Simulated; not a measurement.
# Gaps and decay in NaH/NaF stacks, part 3 of 4

Wanted: band edges and complex bands along the stacking of NaH/NaF. The crystals are NaH rock salt(001) and NaF rock salt(001), on a common net of side 3.422 Å (+0.0 % and +3.0 % against typed lattice constants near PBE's). Layer spacings come from each crystal relaxed along the normal on that net, and the joins take the mean spacing. The stacks are then relaxed. The first steps treat the bulk crystals alone.

PBE DFT, plane waves, PAW files (the session's first sound run).

So far, gap on the k-mesh (eV): step 3 (band edges, strain -0.0001, crystal NaH rock salt(001)) 3.76; step 5 (band edges, strain 0.0297, crystal NaF rock salt(001)) 5.86.

## 8. Minibands and complex bands along the stacking, atomic layers of each crystal 1×3, k-mesh 8×8×4

This step: PBE DFT, plane waves, PAW files; complex bands by layer matching along the plane's normal.

The whole cell is now the period, so open channels are minibands and Im kz is the decay through the stack.

input.yaml reads:

```yaml
crystal:
  lattice:
    - [3.422, 0.0, 0.0]
    - [0.0, 3.422, 0.0]
    - [0.0, 0.0, 9.3720997302]
  atoms:
    - { symbol: H, position: [0.0, 0.0, 0.0] }
    - { symbol: Na, position: [0.5, 0.5, 0.0] }
    - { symbol: F, position: [0.5, 0.5, 0.2521574449] }
    - { symbol: Na, position: [0.0, 0.0, 0.2527054433] }
    - { symbol: F, position: [0.0, 0.0, 0.5] }
    - { symbol: Na, position: [0.5, 0.5, 0.5] }
    - { symbol: F, position: [0.5, 0.5, 0.7478425551] }
    - { symbol: Na, position: [0.0, 0.0, 0.7472945567] }
kpoints:
  mp_grid: { grid: [8, 8, 4] }
scf:
  occupations: { method: fixed }
  max_iter: 120
hamiltonian:
  xc: pbe
output:
  eigenvalues: true
  transmission:
    leads: [[0, 0]]
    kpoints: [[0.0, 0.0], [-0.5, -0.5]]
    e_range: [-1.5, 4.88]
    de: 0.09
```

On the command line:

```sh
$ dft run input.yaml --threads 4 --pin off --max-ram 10240MiB --backend cpu --events-out ev --progress --plain --runs-dir out
```

Numbers of over 12 decimals in the logs are rounded to 6 here.

Output:

```text
[...]
Crystal: 8 atoms, lattice volume = 109.748 Å³
Basis set: ecut = 420 eV, 2163 PW (Γ)
Bands: 37, of which v1, the nominal top of the filled ones, is band 29 counted from 1 (28 counted from 0)
Symmetry: 16 space group operations
[...]
k-points: 45 of 256
[...]
SCF iter   1: F=—  HF=-8394.919626 eV  |F-HF|=—  |Δ(HF+E_count)|=         —  Δρ=7.85e-4  dr2=1.62e-3  ethr=1.77e-3  ⟨swp⟩=4.9  Hψ=5588  notcnv=0  defer=269
[...]
SCF iter   7: F=-8394.917022 eV  HF=-8394.917022 eV  |F-HF|=2.70e-8  |Δ(HF+E_count)|=   2.25e-9  Δρ=7.56e-6  dr2=3.73e-8  ethr=1.72e-10  ⟨swp⟩=8.0  Hψ=5663  notcnv=0
SCF 1 converged in 7 iterations: F = -8394.917022 eV  dr2 = 3.73e-8
[...]
transmission: 12 of 24 steps passed
transmission: 24 of 24 steps passed
SCF converged after 7 iterations
Free energy (F): -8394.917022 eV
[...]
Internal energy: -8394.917022 eV  (E = F + TS)
E sigma→0 (E₀):  -8394.917022 eV
Fermi energy:    2.461918 eV
[...]
--- Band table (eV; the first three rows and the last of 45) ---
  k-point 0: bands = [... 25 lower, -0.3886, -0.2544, -0.2544, 0.6973, 6.5225, 6.7930, 10.7089, 11.1775, ... 4 higher]
  k-point 1: bands = [... 25 lower, -0.3879, -0.2547, -0.2547, 0.7600, 6.0538, 7.5247, 9.7079, 12.0693, ... 4 higher]
  k-point 2: bands = [... 25 lower, -0.3873, -0.2549, -0.2549, 0.8176, 5.8415, 8.4528, 8.6625, 12.5511, ... 4 higher]
  k-point 44: bands = [... 25 lower, -0.6466, -0.6431, -0.6328, 2.4619, 8.7732, 8.7732, 11.5174, 12.1130, ... 4 higher]
--- Transmission ---
  basis      : 101 plane waves across, 12 finite elements along
  points     : 2, as listed
  energies   : 71 from -1.500000 to 4.800000 eV about the Fermi level, 0.090000 eV apart; the leads are filled to 1.689811 eV, and channels, transmission and decay are at 1.650000 eV
  crystal 0  : H1Na4F3, at the sites [0, 0], period 9.3721 Å: whole cells are its period
    offset         : up to 0.0000 Å between an atom of the period and one for which it stands
    channels       : 0.000000e0 a spin
    conductance    : none, the energies end too early or step too widely for 300 K: set another output.transmission.e_range or a lower de, or, where they end at an eighth of basis.ecutwfc, a higher one
    slowest decay  : 0.4073 /Å at (0.0000, 0.0000)
```

Wall time 6.1 s (4 threads of Arm Neoverse V1, shared host); peak memory 0.53 GiB.

This step gave:

```yaml
decay_constant_at_the_filling_level_zone_centre: 0.4073 Å⁻¹
decay_constant_at_the_filling_level_slowest_listed_point: 0.4073 Å⁻¹
```

Lower lead, k parallel (0, 0); values up to 1.5 1/Å, a degenerate pair printed once or twice; energies at which all values exceed this have no row. Table of Im kz of the slowest decaying states by energy, zero at the highest filled level on the SCF mesh:

```tsv
energy (eV)	decay 1 (Å⁻¹)	decay 2 (Å⁻¹)	decay 3 (Å⁻¹)	decay 4 (Å⁻¹)
-1.50	0.215	1.02	1.39	-
-1.23	0.318	1.03	1.47	-
-0.96	0.372	1.03	-	-
-0.78	0.397	1.04	-	-
-0.51	0.423	1.04	-	-
-0.24	0.440	1.04	-	-
0.03	0.450	1.04	-	-
0.30	0.454	1.05	-	-
0.48	0.454	1.05	-	-
0.75	0.451	1.05	-	-
1.02	0.443	1.05	-	-
1.29	0.431	1.05	-	-
1.56	0.414	1.04	1.50	-
1.74	0.400	1.04	1.49	1.49
2.01	0.375	1.04	1.46	1.48
2.28	0.344	1.04	1.44	1.47
2.55	0.306	1.04	1.41	1.46
2.82	0.257	1.03	1.39	1.45
3.00	0.214	1.03	1.37	1.45
3.27	0.117	1.03	1.34	1.44
3.54	1.02	1.32	1.43	-
3.81	1.02	1.29	1.42	-
4.08	0.0165	1.01	1.26	1.41
4.26	0.0265	1.01	1.24	1.40
4.53	1.00	1.21	1.39	-
4.80	0.998	1.19	1.38	-
```

Lower lead, k parallel (-0.5, -0.5); values up to 1.5 1/Å, a degenerate pair printed once or twice; energies at which all values exceed this have no row. Table of Im kz of the slowest decaying states by energy, zero at the highest filled level on the SCF mesh:

```tsv
energy (eV)	decay 1 (Å⁻¹)	decay 2 (Å⁻¹)	decay 3 (Å⁻¹)
-1.5000	0.751	0.775	0.994
-1.2300	0.759	0.776	1.02
-0.9600	0.736	0.797	1.03
-0.7800	0.715	0.809	1.04
-0.5100	0.669	0.823	1.05
-0.2400	0.587	0.836	1.06
0.0300	0.374	0.846	1.06
0.2100	0.570	0.851	1.06
0.4800	0.653	0.858	1.07
0.7500	0.695	0.863	1.06
1.0200	0.722	0.867	1.06
1.2900	0.739	0.870	1.06
1.4700	0.748	0.871	1.06
1.7400	0.757	0.871	1.05
2.0100	0.763	0.871	1.05
2.2800	0.766	0.869	1.04
2.4600	0.767	0.867	1.03
2.7300	0.767	0.864	1.02
3.0000	0.765	0.859	1.01
3.2700	0.761	0.854	1.00
3.5400	0.755	0.848	0.990
3.7200	0.751	0.843	0.981
3.9900	0.743	0.835	0.967
4.2600	0.734	0.826	0.950
4.5300	0.723	0.816	0.932
4.7100	0.715	0.808	0.919
```

At +1.65 eV, the grid energy nearest the filling level (the middle of the gap on the SCF mesh), the slowest state at the listed wavevectors decays with κ = 0.407 Å⁻¹, its amplitude falling by e over 2.5 Å.

## 9. Relaxing the interfaces, stack NaH 3 / NaF 3, atomic layers of each crystal 3×3

This step: PBE DFT, plane waves, PAW files.

System of this step: NaH (3) / NaF (3). The cell holds 12 atoms: 3 H, 6 Na and 3 F. Cell: a = 3.422 Å, b = 3.422 Å, c = 14.204 Å, α = 90.0°, β = 90.0°, γ = 90.0°. Regions: 0: NaH, 6 atoms (3 H and 3 Na); 1: NaF, 6 atoms (3 F and 3 Na). The structure's axis is c.

The stack is relaxed at a fixed cell, since the spacings at the joins were only estimated. The total length stays as laid.

input.yaml reads:

```yaml
crystal:
  lattice:
    - [3.422, 0.0, 0.0]
    - [0.0, 3.422, 0.0]
    - [0.0, 0.0, 14.2043760284]
  atoms:
    - { symbol: H, position: [0.0, 0.0, 0.0] }
    - { symbol: Na, position: [0.5, 0.5, 0.0] }
    - { symbol: H, position: [0.5, 0.5, 0.1700981546] }
    - { symbol: Na, position: [0.0, 0.0, 0.1700981546] }
    - { symbol: H, position: [0.0, 0.0, 0.3401963091] }
    - { symbol: Na, position: [0.5, 0.5, 0.3401963091] }
    - { symbol: F, position: [0.5, 0.5, 0.5068629758] }
    - { symbol: Na, position: [0.0, 0.0, 0.5068629758] }
    - { symbol: F, position: [0.0, 0.0, 0.6700981546] }
    - { symbol: Na, position: [0.5, 0.5, 0.6700981546] }
    - { symbol: F, position: [0.5, 0.5, 0.8333333333] }
    - { symbol: Na, position: [0.0, 0.0, 0.8333333333] }
kpoints:
  mp_grid: { grid: [8, 8, 2] }
scf:
  occupations: { method: fixed }
  max_iter: 120
hamiltonian:
  xc: pbe
output:
  eigenvalues: false
  forces: true
relax:
  f_tol: 0.02
  max_steps: 40
```

Output:

```text
[...]
Crystal: 12 atoms, lattice volume = 166.334 Å³
Basis set: ecut = 420 eV, 3219 PW (Γ), exchange–correlation on 48×48×192 points (8 copies of the dense FFT grid, shifted against one another)
Bands: 51, of which v1, the nominal top of the filled ones, is band 39 counted from 1 (38 counted from 0)
Symmetry: 16 space group operations
[...]
k-points: 30 of 128
[...]
SCF iter   1: F=—  HF=-11400.284739 eV  |F-HF|=—  |Δ(HF+E_count)|=         —  Δρ=7.32e-4  dr2=9.76e-4  ethr=1.77e-3  ⟨swp⟩=4.9  Hψ=4848  notcnv=0  defer=286
[...]
SCF iter   6: F=-11400.281387 eV  HF=-11400.281387 eV  |F-HF|=5.04e-9  |Δ(HF+E_count)|=   3.96e-7  Δρ=6.42e-6  dr2=4.72e-8  ethr=1.05e-9  ⟨swp⟩=2.0  Hψ=3804  notcnv=0
SCF 1 converged in 6 iterations: F = -11400.281387 eV  dr2 = 4.72e-8
[...]
relax step   1: F+E_penalty+E_count = -11400.28138663 eV  Δ(F+E_penalty+E_count) = +0.000e0 eV  max|allowed force component| = 4.857e-2 eV/Å  Δτ_max = 0.0000 Å  (6 SCF iters, dr2 threshold 1.00e-5 eV, accepted)
[...]
SCF iter   5: F=-11400.281183 eV  HF=-11400.281183 eV  |F-HF|=6.00e-9  |Δ(HF+E_count)|=   3.17e-7  Δρ=1.02e-5  dr2=9.06e-8  ethr=1.28e-10  ⟨swp⟩=3.0  Hψ=5087  notcnv=0
SCF 2 converged in 5 iterations: F = -11400.281183 eV  dr2 = 9.06e-8
relax step   2: F+E_penalty+E_count = -11400.28118341 eV  Δ(F+E_penalty+E_count) = +2.032e-4 eV  max|allowed force component| = 5.080e-2 eV/Å  Δτ_max = 0.0232 Å  (5 SCF iters, rejected (line search))
SCF iter   1: F=—  HF=-11400.282886 eV  |F-HF|=—  |Δ(HF+E_count)|=         —  Δρ=7.27e-4  dr2=1.30e-3  ethr=1.39e-5  ⟨swp⟩=3.1  Hψ=2171  notcnv=0  defer=90
[...]
SCF iter   5: F=-11400.282099 eV  HF=-11400.282099 eV  |F-HF|=3.20e-8  |Δ(HF+E_count)|=   3.58e-7  Δρ=6.02e-6  dr2=4.51e-8  ethr=1.28e-10  ⟨swp⟩=3.0  Hψ=5181  notcnv=0
SCF 3 converged in 5 iterations: F = -11400.282099 eV  dr2 = 4.51e-8
relax step   3: F+E_penalty+E_count = -11400.28209923 eV  Δ(F+E_penalty+E_count) = -7.126e-4 eV  max|allowed force component| = 1.758e-2 eV/Å  Δτ_max = 0.0089 Å  (5 SCF iters, accepted)
SCF converged after 5 iterations
Free energy (F): -11400.282099 eV
[...]
Internal energy: -11400.282099 eV  (E = F + TS)
E sigma→0 (E₀):  -11400.282099 eV
Fermi energy:    1.919637 eV
[...]
--- Forces (eV/Å), atoms counted from 1 ---
  atom   1  H      0.00000000     0.00000000    -0.00481700
  atom   2  Na     0.00000000     0.00000000    -0.01150504
  atom   3  H      0.00000000     0.00000000     0.00000000
  atom   4  Na     0.00000000    -0.00000000     0.00000000
  atom   5  H      0.00000000     0.00000000     0.00481700
  atom   6  Na     0.00000000     0.00000000     0.01150504
  atom   7  F      0.00000000     0.00000000    -0.01757624
  atom   8  Na     0.00000000     0.00000000    -0.00536572
  atom   9  F      0.00000000     0.00000000     0.00000000
  atom  10  Na     0.00000000     0.00000000     0.00000000
  atom  11  F      0.00000000     0.00000000     0.01757624
  atom  12  Na     0.00000000     0.00000000     0.00536572
  max |Σ_I F_I| component: 8.67e-19 eV/Å
--- Relaxed structure (3 steps of the walk, 2 accepted, 0 SCFs on fresh bases) ---
  F+E_penalty+E_count = -11400.28209923 eV   max|allowed force component| = 1.758e-2 eV/Å
  atoms:
    - { symbol: H, position: [0, 0, 0.000626242] }
    - { symbol: Na, position: [0.5, 0.5, -0.00028044] }
    - { symbol: H, position: [0.5, 0.5, 0.170098] }
    - { symbol: Na, position: [0, 0, 0.170098] }
    - { symbol: H, position: [0, 0, 0.339570] }
    - { symbol: Na, position: [0.5, 0.5, 0.340477] }
    - { symbol: F, position: [0.5, 0.5, 0.506588] }
    - { symbol: Na, position: [0, 0, 0.506946] }
    - { symbol: F, position: [0, 0, 0.670098] }
    - { symbol: Na, position: [0.5, 0.5, 0.670098] }
    - { symbol: F, position: [0.5, 0.5, 0.833608] }
    - { symbol: Na, position: [0, 0, 0.833250] }
[...]
```

Wall time 6.8 s (4 threads); peak memory 0.57 GiB; 25 s of CPU time.

Step by step:

```tsv
step	energy less that of the first step (eV)	largest force component (eV/Å)
1	0.0000	0.0486
2	0.0002	0.0508
3	-0.0007	0.0176
```

Relaxation step 2 was tried and not accepted.

The run keeps the 16 symmetry operations that it works with, so distortions that break them were not tested.

Numbers from this step:

| Item | Value |
| --- | --- |
| free energy | -11400.2821 eV |
| Fermi energy | 1.920 eV |

The largest force component on a free atom ends at 0.018 eV/Å.

## 10. Band edges of the superlattice, atomic layers of each crystal 3×3, k-mesh 8×8×2

Another period, with its own band edges.

input.yaml reads:

```yaml
crystal:
  lattice:
    - [3.422, 0.0, 0.0]
    - [0.0, 3.422, 0.0]
    - [0.0, 0.0, 14.2043760284]
  atoms:
    - { symbol: H, position: [0.0, 0.0, 0.0006262423] }
    - { symbol: Na, position: [0.5, 0.5, -0.0002804397] }
    - { symbol: H, position: [0.5, 0.5, 0.1700981546] }
    - { symbol: Na, position: [0.0, 0.0, 0.1700981546] }
    - { symbol: H, position: [0.0, 0.0, 0.3395700669] }
    - { symbol: Na, position: [0.5, 0.5, 0.3404767488] }
    - { symbol: F, position: [0.5, 0.5, 0.5065882813] }
    - { symbol: Na, position: [0.0, 0.0, 0.5069458137] }
    - { symbol: F, position: [0.0, 0.0, 0.6700981546] }
    - { symbol: Na, position: [0.5, 0.5, 0.6700981546] }
    - { symbol: F, position: [0.5, 0.5, 0.8336080279] }
    - { symbol: Na, position: [0.0, 0.0, 0.8332504954] }
kpoints:
  mp_grid: { grid: [8, 8, 2] }
  band_path: { path: [VBM, CBM], npoints: 24 }
scf:
  occupations: { method: fixed }
  max_iter: 120
hamiltonian:
  xc: pbe
output:
  eigenvalues: true
  write_potential: true
  write_density: true
  volumetric_format: npy
```

Output:

```text
[...]
Crystal: 12 atoms, lattice volume = 166.334 Å³
Basis set: ecut = 420 eV, 3219 PW (Γ)
Bands: 51, of which v1, the nominal top of the filled ones, is band 39 counted from 1 (38 counted from 0)
Symmetry: 16 space group operations
[...]
k-points: 30 of 128
[...]
SCF iter   1: F=—  HF=-11400.285592 eV  |F-HF|=—  |Δ(HF+E_count)|=         —  Δρ=7.58e-4  dr2=1.23e-3  ethr=1.77e-3  ⟨swp⟩=4.9  Hψ=4847  notcnv=0  defer=286
[...]
SCF iter   6: F=-11400.282497 eV  HF=-11400.282497 eV  |F-HF|=6.75e-10  |Δ(HF+E_count)|=   4.37e-7  Δρ=7.22e-6  dr2=5.80e-8  ethr=1.28e-10  ⟨swp⟩=10.6  Hψ=7359  notcnv=0
SCF 1 converged in 6 iterations: F = -11400.282497 eV  dr2 = 5.80e-8
[...]
SCF converged after 6 iterations
Free energy (F): -11400.282497 eV
[...]
Internal energy: -11400.282497 eV  (E = F + TS)
E sigma→0 (E₀):  -11400.282497 eV
Fermi energy:    1.919839 eV
[...]
--- Band table (eV; the first three rows and the last of 30) ---
  k-point 0: bands = [... 35 lower, -0.8652, -0.8652, 0.0007, 1.1295, 5.6284, 6.3372, 8.4651, 8.5856, ... 8 higher]
  k-point 1: bands = [... 35 lower, -0.8652, -0.8652, -0.0754, 1.1616, 5.4554, 6.9124, 7.3901, 9.8711, ... 8 higher]
  k-point 2: bands = [... 35 lower, -0.8787, -0.8383, 0.1179, 1.2324, 5.8994, 6.5562, 8.4545, 8.5406, ... 8 higher]
  k-point 29: bands = [... 35 lower, -1.2082, 1.8311, 1.9110, 1.9179, 6.9861, 6.9861, 8.0847, 8.0847, ... 8 higher]
```

Elapsed: 14 s, on 4 threads; peak memory 0.54 GiB.

Numbers from this step:

```
free energy         : -11400.2825 eV
gap on the k-mesh   : 3.536 eV
gap on path         : 3.536 eV, by band count; negative where bands overlap
edge places on path : 0, 1.317 1/A along the path
```

The electronic bands at the labelled points (eV, zero at the Fermi level (highest filled level under fixed occupations); v1 is the highest filled band, c1 the lowest empty one):

```tsv
point	v4	v3	v2	v1	c1	c2	c3	c4
VBM	-3.13	-0.09	-0.01	0.00	5.07	5.07	6.16	6.16
halfway	-2.94	-1.83	-1.03	-0.24	5.49	5.90	6.08	6.44
CBM	-2.79	-2.79	-2.00	-0.76	3.54	4.99	5.47	7.95
```

The searched edges give 3.54 eV, as on the mesh.

For the gap on the k-mesh, step 7 gave 3.38 eV; this run, with 12 atoms and atomic layers of each crystal 3×3, gives 3.54 eV.

## 11. Minibands and complex bands along the stacking, atomic layers of each crystal 3×3, k-mesh 8×8×2

This step: PBE DFT, plane waves, PAW files; complex bands by layer matching along the plane's normal.

The whole cell is now the period, so open channels are minibands and Im kz is the decay through the stack.

Edit input.yaml of step 10 so:

```diff
@@ -20,3 +20,2 @@
   mp_grid: { grid: [8, 8, 2] }
-  band_path: { path: [VBM, CBM], npoints: 24 }
 scf:
@@ -28,4 +27,6 @@
   eigenvalues: true
-  write_potential: true
-  write_density: true
-  volumetric_format: npy
+  transmission:
+    leads: [[0, 0]]
+    kpoints: [[0.0, 0.0], [-0.5, -0.5]]
+    e_range: [-1.5, 5.04]
+    de: 0.09
```

Output:

```text
[...]
Crystal: 12 atoms, lattice volume = 166.334 Å³
Basis set: ecut = 420 eV, 3219 PW (Γ)
Bands: 51, of which v1, the nominal top of the filled ones, is band 39 counted from 1 (38 counted from 0)
Symmetry: 16 space group operations
[...]
k-points: 30 of 128
[...]
SCF iter   1: F=—  HF=-11400.285592 eV  |F-HF|=—  |Δ(HF+E_count)|=         —  Δρ=7.58e-4  dr2=1.23e-3  ethr=1.77e-3  ⟨swp⟩=4.9  Hψ=4847  notcnv=0  defer=286
[...]
SCF iter   6: F=-11400.282497 eV  HF=-11400.282497 eV  |F-HF|=6.75e-10  |Δ(HF+E_count)|=   4.37e-7  Δρ=7.22e-6  dr2=5.80e-8  ethr=1.28e-10  ⟨swp⟩=10.6  Hψ=7359  notcnv=0
SCF 1 converged in 6 iterations: F = -11400.282497 eV  dr2 = 5.80e-8
[...]
transmission: 18 of 36 steps passed
transmission: 36 of 36 steps passed
SCF converged after 6 iterations
Free energy (F): -11400.282497 eV
[...]
Internal energy: -11400.282497 eV  (E = F + TS)
E sigma→0 (E₀):  -11400.282497 eV
Fermi energy:    1.919839 eV
[...]
--- Band table (eV; the first three rows and the last of 30) ---
  k-point 0: bands = [... 35 lower, -0.8652, -0.8652, 0.0007, 1.1295, 5.6284, 6.3372, 8.4651, 8.5856, ... 8 higher]
  k-point 1: bands = [... 35 lower, -0.8652, -0.8652, -0.0754, 1.1616, 5.4554, 6.9124, 7.3901, 9.8711, ... 8 higher]
  k-point 2: bands = [... 35 lower, -0.8787, -0.8383, 0.1179, 1.2324, 5.8994, 6.5562, 8.4545, 8.5406, ... 8 higher]
  k-point 29: bands = [... 35 lower, -1.2082, 1.8311, 1.9110, 1.9179, 6.9861, 6.9861, 8.0847, 8.0847, ... 8 higher]
--- Transmission ---
  basis      : 101 plane waves across, 18 finite elements along
  points     : 2, as listed
[...]
crystal 0  : H3Na6F3, at the sites [0, 0], period 14.2044 Å: whole cells are its period
[...]
channels       : 0.000000e0 a spin
[...]
slowest decay  : 0.3758 /Å at (0.0000, 0.0000)
```

Elapsed: 8.3 s, on 4 threads; peak memory 0.61 GiB.

Numbers from this step:

- decay constant at the filling level, zone centre: 0.3758 Å⁻¹
- decay constant at the filling level, slowest listed point: 0.3758 Å⁻¹

Lower lead, k parallel (0, 0); values up to 1.269 1/Å, a degenerate pair printed once or twice; energies at which all values exceed this have no row. Table of Im kz of the slowest decaying states by energy, zero at the highest filled level on the SCF mesh:

```tsv
energy (eV)	decay 1 (Å⁻¹)	decay 2 (Å⁻¹)	decay 3 (Å⁻¹)
-1.50	0.227	1.12	-
-1.32	0.240	1.12	-
-1.05	0.226	1.12	-
-0.87	0.167	1.12	-
-0.60	0.227	1.12	-
-0.42	0.285	1.11	-
-0.15	0.333	1.11	-
0.03	0.353	1.11	-
0.30	0.374	1.10	-
0.48	0.383	1.10	-
0.75	0.391	1.09	-
0.93	0.393	1.09	-
1.20	0.392	1.08	-
1.38	0.389	1.08	-
1.65	0.380	1.07	-
1.83	0.371	1.07	-
2.10	0.354	1.06	-
2.28	0.339	1.06	-
2.55	0.312	1.05	-
2.73	0.289	1.04	-
3.00	0.246	1.04	-
3.18	0.207	1.03	-
3.45	0.109	1.02	-
3.63	1.02	-	-
3.90	0.0924	1.01	-
4.08	0.0953	1.000	1.26
4.35	0.0513	0.990	1.23
4.53	0.983	1.21	-
4.80	0.972	1.18	-
4.98	0.964	1.16	-
```

Lower lead, k parallel (-0.5, -0.5); values up to 1.269 1/Å, a degenerate pair printed once or twice; energies at which all values exceed this have no row. Table of Im kz of the slowest decaying states by energy, zero at the highest filled level on the SCF mesh:

```tsv
energy (eV)	decay 1 (Å⁻¹)	decay 2 (Å⁻¹)	decay 3 (Å⁻¹)
-1.5000	0.776	0.784	1.14
-1.2300	0.754	0.773	1.14
-0.9600	0.714	0.764	1.14
-0.7800	0.680	0.753	1.14
-0.5100	0.610	0.727	1.13
-0.2400	0.478	0.675	1.13
0.0300	0.314	0.552	1.12
0.2100	0.506	0.672	1.11
0.4800	0.601	0.727	1.10
0.7500	0.650	0.756	1.08
1.0200	0.681	0.774	1.07
1.2900	0.702	0.786	1.05
1.4700	0.712	0.791	1.04
1.7400	0.723	0.797	1.02
2.0100	0.731	0.800	1.00
2.2800	0.735	0.801	0.979
2.4600	0.736	0.801	0.964
2.7300	0.736	0.799	0.940
3.0000	0.733	0.796	0.914
3.2700	0.729	0.791	0.885
3.5400	0.723	0.784	0.855
3.7200	0.719	0.779	0.832
3.9900	0.710	0.771	0.795
4.2600	0.700	0.751	0.761
4.5300	0.689	0.697	0.750
4.7100	0.651	0.680	0.742
```

At the listed wavevectors the last open channel is at -0.78 eV and the next at +3.54 eV on the grid, wider than the gap, since narrow bands can fall between grid energies. At +1.74 eV, the grid energy nearest the filling level (the middle of the gap on the SCF mesh), the slowest state at the listed wavevectors decays with κ = 0.376 Å⁻¹, its amplitude falling by e over 2.7 Å.

(Part 3 of 4 ends here.)

[Logs are printed without paths, hosts, clocks, repeated set-up lines and the standing remarks that a program may print on its own settings, such as how far it seeks lower states.]

[Hosts, paths, dates, database ids (printed as entryN), source tags and the programs' standing remarks are cut or masked in the printed files.]
